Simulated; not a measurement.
# GaAs wire along [110], 10 atoms a period, H-terminated: bands under strain

What gap, if any, does the GaAs wire along [110], 10 atoms a period, H-terminated have, and how does it change under strain?

Main program and level: unnamed code; DFT PBE, plane waves, PAW; relaxation of a wire's period, in the first sound run; inputs show where later runs differ.

## Step 1: The starting structure

The cell holds 20 atoms: 10 H, 5 Ga and 5 As. Cell: a = 15.795 Å, b = 15.479 Å, c = 4.066 Å, α = 90.0°, β = 90.0°, γ = 90.0°. Vacuum lies along a and b. The structure's axis is c.

## Step 2: Relaxation of atoms and period

Band widths follow the bond lengths, so the wire is relaxed first. The atoms and the third cell vector are free; the box across stays fixed as vacuum. A Fermi-Dirac smearing is set since the result may be a metal. The pressure printed is a third of the stress's trace over the whole box, vacuum included; only the stress along the axis is relaxed.

input.yaml

```yaml
crystal:
  lattice:
    - [15.795, 0.0, 0.0]
    - [0.0, 15.479, 0.0]
    - [0.0, 0.0, 4.0658639918]
  atoms:
    - { symbol: H, position: [0.305171225, 0.350987273, 0.0] }
    - { symbol: Ga, position: [0.362924528, 0.434330163, 0.0] }
    - { symbol: As, position: [0.635953968, 0.302995323, 0.0] }
    - { symbol: H, position: [0.692610689, 0.221234892, 0.0] }
    - { symbol: Ga, position: [0.726963781, 0.434330163, 0.0] }
    - { symbol: H, position: [0.215257993, 0.565665004, 0.311267102] }
    - { symbol: H, position: [0.784717084, 0.434330163, 0.317291626] }
    - { symbol: As, position: [0.453934341, 0.696999844, 0.5] }
    - { symbol: As, position: [0.453934341, 0.434330163, 0.5] }
    - { symbol: H, position: [0.487190851, 0.219652432, 0.5] }
    - { symbol: H, position: [0.510591063, 0.778760274, 0.5] }
    - { symbol: Ga, position: [0.544944154, 0.302995323, 0.5] }
    - { symbol: Ga, position: [0.544944154, 0.565665004, 0.5] }
    - { symbol: H, position: [0.784717084, 0.434330163, 0.682708374] }
    - { symbol: H, position: [0.215257993, 0.565665004, 0.688732898] }
    - { symbol: As, position: [0.271914715, 0.565665004, 0.0] }
    - { symbol: H, position: [0.305171225, 0.780342734, 0.0] }
    - { symbol: Ga, position: [0.362924528, 0.696999844, 0.0] }
    - { symbol: As, position: [0.635953968, 0.565665004, 0.0] }
    - { symbol: H, position: [0.692610689, 0.647425434, 0.0] }
kpoints:
  mp_grid: { grid: [1, 1, 20] }
scf:
  occupations: { method: fermi_dirac, width: 0.05 }
hamiltonian:
  xc: pbe
relax:
  cell: { fix: [a, b, alpha, beta, gamma] }
  max_steps: 45
  f_tol: 0.03
```

Started as:

```bash
> dft run input.yaml --threads 4 --pin off --max-ram 16384MiB --backend cpu --events-out ev --progress --plain --runs-dir out
```

Numbers of over 12 decimals in the logs are rounded to 6 here.

What it wrote:

```text
Engine: dft, aarch64-unknown-linux-gnu
Pseudopotentials: kind: paw
Pseudopotential: H, paw, valence charge 1, recommended cutoff 420 eV (normal), H.paw
Pseudopotential: Ga, paw, valence charge 13, recommended cutoff 420 eV (normal), Ga.paw
Pseudopotential: As, paw, valence charge 15, recommended cutoff 420 eV (normal), As.paw
Functional definition: PBE
  parameter kappa = 0.804
  parameter beta = 0.066725
  exchange = pbe_x(kappa = kappa, mu = beta*pi^2/3)
  correlation = pbe_c(beta = beta)
Crystal: 20 atoms, lattice volume = 994.066 Å³
Basis set: ecut = 420 eV, 19463 PW (Γ), exchange–correlation on 216×216×60 points (8 copies of the dense FFT grid, shifted against one another)
Bands: 95, of which v1, the nominal top of the filled ones, is band 75 counted from 1 (74 counted from 0)
Symmetry: 2 space group operations
Space group: Pm (ITA 6), of the structure as read, at distance tolerance 1.0e-4 Å
k-points: 11 of 20
Non-local potential: H, projectors of the file, l = 0: 2, l = 1: 1
Non-local potential: Ga, projectors of the file, l = 0: 2, l = 1: 2, l = 2: 3, l = 3: 1
Non-local potential: As, projectors of the file, l = 0: 2, l = 1: 2, l = 2: 3, l = 3: 1
PAW form: soft (Blöchl's): semilocal exchange-correlation on the pseudo side does not see the compensation charge
PAW one-centre angular grid: H, 110 points (default); XC on 64 Gauss nodes
PAW one-centre angular grid: Ga, 590 points (default); XC on 64 Gauss nodes
PAW one-centre angular grid: As, 590 points (default); XC on 64 Gauss nodes
Initial density: superposition of atomic densities (neutral atoms: chi_scale 0, normalization atom), corrected by the library's trained network
Initial wavefunctions: pseudopotential atomic-orbital guess
Functional: x = pbe(κ = 0.804, μ = 0.219515), c = pbe(β = 0.066725)
SCF iter   1: F=—  HF=-43353.582907 eV  |F-HF|=—  |Δ(HF+E_count)|=         —  Δρ=3.36e-3  dr2=6.94e-1  ethr=1.77e-3  ⟨swp⟩=6.7  Hψ=4275  notcnv=0  defer=31
preconditioner: auto → Resta (q_TF=auto, 1.991 Å⁻¹)  ε∞=1.7  [insulator: Δε(μ)=0.890 eV  Ē_g=13.761 eV  σ=0.050 eV  W_gap=1.00  n_scr=128 (ndim 8)  ℏωp=11.8 eV  f_vac=0.656  D(μ)=0.00/eV (n_scr^D=0)  ε∞_Penn≈1.7  vacuum switching on, ρ_ref=1.4e-2 e/Å³]
SCF iter   2: F=—  HF=-43353.520730 eV  |F-HF|=—  |Δ(HF+E_count)|=   6.22e-2  Δρ=3.88e-3  dr2=1.12e0  ethr=4.63e-4  ⟨swp⟩=3.0  Hψ=1484  notcnv=0  defer=142
SCF iter   3: F=—  HF=-43353.412945 eV  |F-HF|=—  |Δ(HF+E_count)|=   1.08e-1  Δρ=1.32e-3  dr2=8.70e-2  ethr=4.63e-4  ⟨swp⟩=3.1  Hψ=1337  notcnv=0  defer=135
SCF iter   4: F=—  HF=-43353.403043 eV  |F-HF|=—  |Δ(HF+E_count)|=   9.90e-3  Δρ=6.81e-4  dr2=1.22e-2  ethr=5.80e-5  ⟨swp⟩=2.0  Hψ=1114  notcnv=0  defer=135
SCF iter   5: F=—  HF=-43353.404435 eV  |F-HF|=—  |Δ(HF+E_count)|=   1.39e-3  Δρ=5.39e-4  dr2=1.38e-2  ethr=8.10e-6  ⟨swp⟩=1.1  Hψ=1187  notcnv=0  defer=135
SCF iter   6: F=—  HF=-43353.403715 eV  |F-HF|=—  |Δ(HF+E_count)|=   7.20e-4  Δρ=7.46e-5  dr2=1.02e-4  ethr=8.10e-6  ⟨swp⟩=2.0  Hψ=935  notcnv=0  defer=135
SCF iter   7: F=—  HF=-43353.403768 eV  |F-HF|=—  |Δ(HF+E_count)|=   5.27e-5  Δρ=2.81e-5  dr2=1.91e-5  ethr=6.78e-8  ⟨swp⟩=2.0  Hψ=1409  notcnv=0  defer=135
SCF iter   8: F=—  HF=-43353.403951 eV  |F-HF|=—  |Δ(HF+E_count)|=   1.83e-4  Δρ=1.32e-5  dr2=7.17e-6  ethr=1.27e-8  ⟨swp⟩=2.0  Hψ=1107  notcnv=0  defer=135
SCF iter   9: F=—  HF=-43353.403951 eV  |F-HF|=—  |Δ(HF+E_count)|=   5.55e-7  Δρ=7.89e-6  dr2=3.46e-6  ethr=4.78e-9  ⟨swp⟩=2.0  Hψ=979  notcnv=0  defer=135
SCF iter  10: F=-43353.403951 eV  HF=-43353.403951 eV  |F-HF|=1.10e-8  |Δ(HF+E_count)|=   5.26e-8  Δρ=1.51e-6  dr2=6.32e-8  ethr=6.67e-11  ⟨swp⟩=3.7  Hψ=3406  notcnv=0
SCF 1 converged in 10 iterations: F = -43353.403951 eV  dr2 = 6.32e-8
  greatest PAW one-centre occupation: 0.999 electrons in one spin orbital (limit 2), on the As atom at site 15 (counted from 0), in its partial waves of l = 2
relax step   1: F+E_penalty+E_count = -43353.40395106 eV  Δ(F+E_penalty+E_count) = +0.000e0 eV  max|allowed force component| = 1.148e0 eV/Å  Δτ_max = 0.0000 Å  P = -0.020 GPa  Ω = 994.066 Å³  fix = [a, b, alpha, beta, gamma]  reactions: a -0.243, b -0.317 GPa; gamma +0.175 GPa/rad  (10 SCF iters, dr2 threshold 1.00e-7 eV, accepted)
Crystal: 20 atoms, lattice volume = 1009.323 Å³
Basis set: ecut = 420 eV, 19691 PW (Γ), exchange–correlation on 216×216×60 points (8 copies of the dense FFT grid, shifted against one another)
Initial density: handed on by an earlier stage of this run
Initial wavefunctions: those handed on with the density
iter 1 solved again at ethr=3.29e-4 eV; its pass at ethr=3.10e-3 eV (dr2=4.93e-1 eV) is discarded
SCF iter   1: F=—  HF=-43354.222255 eV  |F-HF|=—  |Δ(HF+E_count)|=         —  Δρ=8.56e-3  dr2=4.97e-1  ethr=3.29e-4  ⟨swp⟩=3.5  Hψ=5184  notcnv=0  defer=1
preconditioner: auto → Resta (q_TF=auto, 1.986 Å⁻¹)  ε∞=1.7  [insulator: Δε(μ)=0.731 eV  Ē_g=13.714 eV  σ=0.050 eV  W_gap=1.00  n_scr=134 (ndim 8)  ℏωp=11.7 eV  f_vac=0.659  D(μ)=0.00/eV (n_scr^D=0)  ε∞_Penn≈1.7  vacuum switching on, ρ_ref=1.4e-2 e/Å³]
SCF iter   2: F=—  HF=-43354.129117 eV  |F-HF|=—  |Δ(HF+E_count)|=   9.31e-2  Δρ=4.18e-3  dr2=9.43e-2  ethr=3.29e-4  ⟨swp⟩=3.8  Hψ=1725  notcnv=0
SCF iter   3: F=—  HF=-43354.124401 eV  |F-HF|=—  |Δ(HF+E_count)|=   4.72e-3  Δρ=1.15e-3  dr2=3.14e-2  ethr=6.29e-5  ⟨swp⟩=3.0  Hψ=1856  notcnv=0  defer=113
SCF iter   4: F=—  HF=-43354.117926 eV  |F-HF|=—  |Δ(HF+E_count)|=   6.48e-3  Δρ=2.74e-4  dr2=8.11e-4  ethr=2.09e-5  ⟨swp⟩=2.3  Hψ=1604  notcnv=0  defer=123
SCF iter   5: F=—  HF=-43354.118124 eV  |F-HF|=—  |Δ(HF+E_count)|=   1.98e-4  Δρ=7.67e-5  dr2=1.39e-4  ethr=5.41e-7  ⟨swp⟩=2.0  Hψ=1848  notcnv=0  defer=123
SCF iter   6: F=—  HF=-43354.118107 eV  |F-HF|=—  |Δ(HF+E_count)|=   1.75e-5  Δρ=2.63e-5  dr2=8.24e-6  ethr=9.25e-8  ⟨swp⟩=2.0  Hψ=1456  notcnv=0  defer=123
SCF iter   7: F=-43354.118110 eV  HF=-43354.118110 eV  |F-HF|=2.01e-7  |Δ(HF+E_count)|=   3.28e-6  Δρ=9.48e-6  dr2=9.75e-7  ethr=1.33e-9  ⟨swp⟩=4.3  Hψ=3572  notcnv=0
SCF 2 converged in 7 iterations: F = -43354.118110 eV  dr2 = 9.75e-7
relax step   2: F+E_penalty+E_count = -43354.11811011 eV  Δ(F+E_penalty+E_count) = -7.142e-1 eV  max|allowed force component| = 5.226e-1 eV/Å  Δτ_max = 0.1991 Å  P = -0.071 GPa  Ω = 1009.323 Å³  energy of the carried Pulay correction = -2.560e-3 eV  fix = [a, b, alpha, beta, gamma]  reactions: a -0.256, b -0.043 GPa; gamma +0.107 GPa/rad  (7 SCF iters, dr2 threshold 2.00e-6 eV, accepted)
Crystal: 20 atoms, lattice volume = 1022.941 Å³
[...]
relax step   4: F+E_penalty+E_count = -43354.19785967 eV  Δ(F+E_penalty+E_count) = -9.901e-3 eV  max|allowed force component| = 4.601e-2 eV/Å  Δτ_max = 0.0533 Å  P = -0.008 GPa  Ω = 1024.419 Å³  energy of the carried Pulay correction = -5.055e-3 eV  fix = [a, b, alpha, beta, gamma]  reactions: a +0.005, b -0.003 GPa; gamma -0.006 GPa/rad  (6 SCF iters, dr2 threshold 2.00e-6 eV, accepted)
[...]
relax step   5: F+E_penalty+E_count = -43354.20277543 eV  Δ(F+E_penalty+E_count) = -4.916e-3 eV  max|allowed force component| = 4.855e-2 eV/Å  Δτ_max = 0.0604 Å  P = +0.018 GPa  Ω = 1022.736 Å³  energy of the carried Pulay correction = -4.779e-3 eV  fix = [a, b, alpha, beta, gamma]  reactions: a +0.002, b +0.040 GPa; gamma -0.005 GPa/rad  (7 SCF iters, dr2 threshold 1.32e-7 eV, accepted)
[...]
relax step   6: F+E_penalty+E_count = -43354.20602535 eV  Δ(F+E_penalty+E_count) = -3.250e-3 eV  max|allowed force component| = 3.435e-2 eV/Å  Δτ_max = 0.0770 Å  P = +0.004 GPa  Ω = 1022.476 Å³  energy of the carried Pulay correction = -4.736e-3 eV  fix = [a, b, alpha, beta, gamma]  reactions: a -0.005, b -0.008 GPa; gamma +0.005 GPa/rad  (7 SCF iters, dr2 threshold 1.47e-7 eV, accepted)
[...]
relax step   7: F+E_penalty+E_count = -43354.20684539 eV  Δ(F+E_penalty+E_count) = -8.200e-4 eV  max|allowed force component| = 2.426e-2 eV/Å  Δτ_max = 0.0192 Å  P = -0.004 GPa  Ω = 1022.894 Å³  energy of the carried Pulay correction = -4.805e-3 eV  fix = [a, b, alpha, beta, gamma]  reactions: a -0.012, b -0.009 GPa; gamma +0.005 GPa/rad  (6 SCF iters, dr2 threshold 7.38e-8 eV, accepted)
Initial wavefunctions: pseudopotential atomic-orbital guess (no wavefunctions were taken with the density)
iter 1 solved again at ethr=3.75e-7 eV; its pass at ethr=3.10e-3 eV (dr2=5.62e-4 eV) is discarded
SCF iter   1: F=—  HF=-43354.188358 eV  |F-HF|=—  |Δ(HF+E_count)|=         —  Δρ=2.05e-4  dr2=1.21e-5  ethr=3.75e-7  ⟨swp⟩=3.3  Hψ=7246  notcnv=0
preconditioner: auto → Resta (q_TF=auto, 1.981 Å⁻¹)  ε∞=1.7  [insulator: Δε(μ)=1.098 eV  Ē_g=13.766 eV  σ=0.050 eV  W_gap=1.00  n_scr=142 (ndim 8)  ℏωp=11.6 eV  f_vac=0.660  D(μ)=0.00/eV (n_scr^D=0)  ε∞_Penn≈1.7  vacuum switching on, ρ_ref=1.4e-2 e/Å³]
SCF iter   2: F=—  HF=-43354.204489 eV  |F-HF|=—  |Δ(HF+E_count)|=   1.61e-2  Δρ=1.03e-4  dr2=3.78e-6  ethr=8.06e-9  ⟨swp⟩=3.7  Hψ=2065  notcnv=0
SCF iter   3: F=—  HF=-43354.211596 eV  |F-HF|=—  |Δ(HF+E_count)|=   7.11e-3  Δρ=2.58e-5  dr2=1.42e-6  ethr=2.52e-9  ⟨swp⟩=3.2  Hψ=1960  notcnv=0
SCF iter   4: F=—  HF=-43354.212337 eV  |F-HF|=—  |Δ(HF+E_count)|=   7.41e-4  Δρ=3.73e-6  dr2=5.57e-8  ethr=9.45e-10  ⟨swp⟩=2.4  Hψ=1687  notcnv=0
SCF iter   5: F=—  HF=-43354.212361 eV  |F-HF|=—  |Δ(HF+E_count)|=   2.38e-5  Δρ=9.79e-7  dr2=1.08e-8  ethr=3.71e-11  ⟨swp⟩=2.3  Hψ=1650  notcnv=0  defer=1
SCF iter   6: F=—  HF=-43354.212363 eV  |F-HF|=—  |Δ(HF+E_count)|=   1.67e-6  Δρ=4.10e-7  dr2=2.53e-9  ethr=7.18e-12  ⟨swp⟩=2.0  Hψ=1542  notcnv=0  defer=1
SCF iter   7: F=-43354.212363 eV  HF=-43354.212363 eV  |F-HF|=5.24e-10  |Δ(HF+E_count)|=   3.67e-7  Δρ=8.97e-8  dr2=9.18e-11  ethr=1.00e-12  ⟨swp⟩=3.1  Hψ=4122  notcnv=0
SCF 8 converged in 7 iterations: F = -43354.212363 eV  dr2 = 9.18e-11
relax step   8: F+E_penalty+E_count = -43354.21236288 eV  Δ(F+E_penalty+E_count) = -5.517e-3 eV  max|allowed force component| = 2.452e-2 eV/Å  Δτ_max = 0.0000 Å  P = -0.000 GPa  Ω = 1022.894 Å³  fix = [a, b, alpha, beta, gamma]  reactions: a -0.010, b -0.008 GPa; gamma +0.005 GPa/rad  stress off target by 1.74e-2 GPa on what of the cell is left free  SCF on the basis re-selected at this cell (its energy is not comparable with the rows above)  (7 SCF iters)
basis re-selected at this cell: Δ(F+E_penalty+E_count) = -5.517e-3 eV, ΔP = +0.004 GPa vs the last step (what re-selecting the basis moved, of the pressure what is left beyond the Pulay correction that the steps carried, after the strain that the cell walked since its last selection, with what the two solves' SCF thresholds leave and, on support functions, any second-order correction that the steps lacked; it is no m [...]
SCF converged after 7 iterations
Free energy (F): -43354.212363 eV
Harris-Foulkes:  -43354.212363 eV  (|F-HF|=5.24e-10)
Internal energy: -43354.212360 eV  (E = F + TS)
E sigma→0 (E₀):  -43354.212362 eV
Entropy (-TS):   -0.000002 eV (-0.000 meV/atom)
Fermi energy:    -0.922070 eV
--- Per-component energies (eV) ---
  E_band       = -2993.592343
  E_kinetic    = 1220.010317
  E_local      = -73987.579885  (includes V_loc(G=0)·N_el)
  E_nonlocal   = -1214.549546
  E_hartree    = 36342.219874
  E_xc         = -824.802289
  E_vxc        = -793.107775  (∫ρ·V_xc dr)
  E_paw        = -19125.726735  (= ΣΔE_a)
  E_vpaw       = -902.793988  (= ΣTr[D̂ρ^β])
  E_aug_tail   = -0.012358  (compensation charges beyond the density's cutoff)
  E_ewald      = 14236.228260
  E_smearing   = -0.000002  (= −TS)
  E_closure    = 0.000000  (closes the sum)
  Σ components = -43354.212363   (vs F -43354.212363, Δ=0.00e0)
--- Forces (eV/Å), atoms counted from 1 ---
  atom   1  H     -0.00066442     0.00390873     0.00000000
  atom   2  Ga     0.00090282    -0.00243593     0.00000000
  atom   3  As    -0.00587216    -0.00131418     0.00000000
  atom   4  H      0.00549255     0.00702752     0.00000000
  atom   5  Ga    -0.01011317     0.01296181     0.00000000
  atom   6  H     -0.00440996    -0.00270279     0.00101295
  atom   7  H     -0.00039261    -0.00135670     0.00235422
  atom   8  As     0.00128000     0.00036768     0.00000000
  atom   9  As     0.01392998    -0.00212957     0.00000000
  atom  10  H      0.00603002     0.00955173     0.00000000
  atom  11  H     -0.00114977    -0.00456002     0.00000000
  atom  12  Ga    -0.00138538    -0.02452327     0.00000000
  atom  13  Ga    -0.00366934    -0.00160165     0.00000000
  atom  14  H     -0.00039261    -0.00135670    -0.00235422
  atom  15  H     -0.00440996    -0.00270279    -0.00101295
  atom  16  As     0.00451649     0.00967170     0.00000000
  atom  17  H      0.00137638    -0.00245572     0.00000000
  atom  18  Ga     0.00021031     0.00899186     0.00000000
  atom  19  As     0.00555683     0.00634658     0.00000000
  atom  20  H     -0.00683676    -0.01168724     0.00000000
  max |Σ_I F_I| component: 1.06e-6 eV/Å
--- Stress (GPa, compression-positive) ---
       -0.010082      -0.005441       0.000000
       -0.005441      -0.007986       0.000000
        0.000000       0.000000       0.017387
  P = ⅓ Tr σ = -0.0002 GPa (-0.002 kbar)
--- Relaxed structure (7 steps of the walk, 7 accepted, 1 SCFs on fresh bases) ---
  F+E_penalty+E_count = -43354.21236288 eV   max|allowed force component| = 2.452e-2 eV/Å   (the final SCF, on the basis selected at the relaxed cell)
  cell:  # Å, volume = 1022.8941 Å³
    - [15.795, 0, 0.0]
    - [0, 15.479, 0.0]
    - [0.0, 0.0, 4.183773]
  atoms:
    - { symbol: H, position: [0.296295, 0.348137, 0] }
    - { symbol: Ga, position: [0.364939, 0.420970, 0] }
    - { symbol: As, position: [0.632133, 0.316770, 0] }
    - { symbol: H, position: [0.683398, 0.233186, 0] }
    - { symbol: Ga, position: [0.741411, 0.434724, 0] }
    - { symbol: H, position: [0.223540, 0.570531, 0.268301] }
    - { symbol: H, position: [0.788345, 0.440010, 0.322659] }
    - { symbol: As, position: [0.449186, 0.690439, 0.5] }
    - { symbol: As, position: [0.451543, 0.429882, 0.5] }
    - { symbol: H, position: [0.490807, 0.214117, 0.5] }
    - { symbol: H, position: [0.507985, 0.768485, 0.5] }
    - { symbol: Ga, position: [0.545715, 0.298614, 0.5] }
    - { symbol: Ga, position: [0.542685, 0.559517, 0.5] }
    - { symbol: H, position: [0.788345, 0.440010, 0.677341] }
    - { symbol: H, position: [0.223540, 0.570531, 0.731699] }
    - { symbol: As, position: [0.288289, 0.566457, 0] }
    - { symbol: H, position: [0.303328, 0.789755, 0] }
    - { symbol: Ga, position: [0.363203, 0.709429, 0] }
    - { symbol: As, position: [0.629559, 0.554436, 0] }
    - { symbol: H, position: [0.673445, 0.642369, 0] }
```

Elapsed: 3.5 min, on 4 threads of Arm Neoverse V1, shared host; peak memory 2.4 GiB; 14 min of CPU time.

Step by step:

| step | energy less that of the first step (eV) | largest force component (eV/Å) | pressure (GPa) | volume (Å³) |
| --- | --- | --- | --- | --- |
| 1 | 0.0000 | 1.1480 | -0.02 | 994.07 |
| 2 | -0.7142 | 0.5226 | -0.07 | 1009.32 |
| 3 | -0.7840 | 0.2650 | -0.02 | 1022.94 |
| 4 | -0.7939 | 0.0460 | -0.01 | 1024.42 |
| 5 | -0.7988 | 0.0486 | 0.02 | 1022.74 |
| 6 | -0.8021 | 0.0344 | 0.00 | 1022.48 |
| 7 | -0.8029 | 0.0243 | 0.00 | 1022.89 |
| 8* | -0.8084 | 0.0245 | 0.00 | 1022.89 |

Relaxation steps marked * repeat the geometry before them on a plane-wave basis chosen anew for their cell, so energy and pressure can jump there.

Forces are held to the 2 operations that the run works with; a distortion that breaks them can't arise in this run.

| cell as run | before | after | change |
| --- | --- | --- | --- |
| c (Å) | 4.066 | 4.184 | +2.9 % |

The atoms that moved most (Å, along periodic axes as changes of fractional coordinates times the final cell, across vacuum about the mean position):

| atom | dx | dy | dz | length |
| --- | --- | --- | --- | --- |
| H20 | -0.303 | -0.078 | 0.000 | 0.313 |
| As16 | 0.259 | 0.012 | 0.000 | 0.259 |
| H4 | -0.146 | 0.185 | 0.000 | 0.235 |
| H15 | 0.131 | 0.075 | 0.180 | 0.235 |
| H6 | 0.131 | 0.075 | -0.180 | 0.235 |
| Ga5 | 0.228 | 0.006 | 0.000 | 0.228 |
| As3 | -0.060 | 0.213 | 0.000 | 0.222 |
| Ga2 | 0.032 | -0.207 | 0.000 | 0.209 |

Numbers from this step:

```
cell length along the wire : 4.184 Å
```

The cell's length comes to 4.184 Å with spin left out.

(Part 1 of 3 ends here.)

[Logs are printed without paths, hosts, clocks, repeated set-up lines and the standing remarks that a program may print on its own settings, such as how far it seeks lower states.]

[Hosts, paths, dates, database ids (printed as entryN), source tags and the programs' standing remarks are cut or masked in the printed files.]
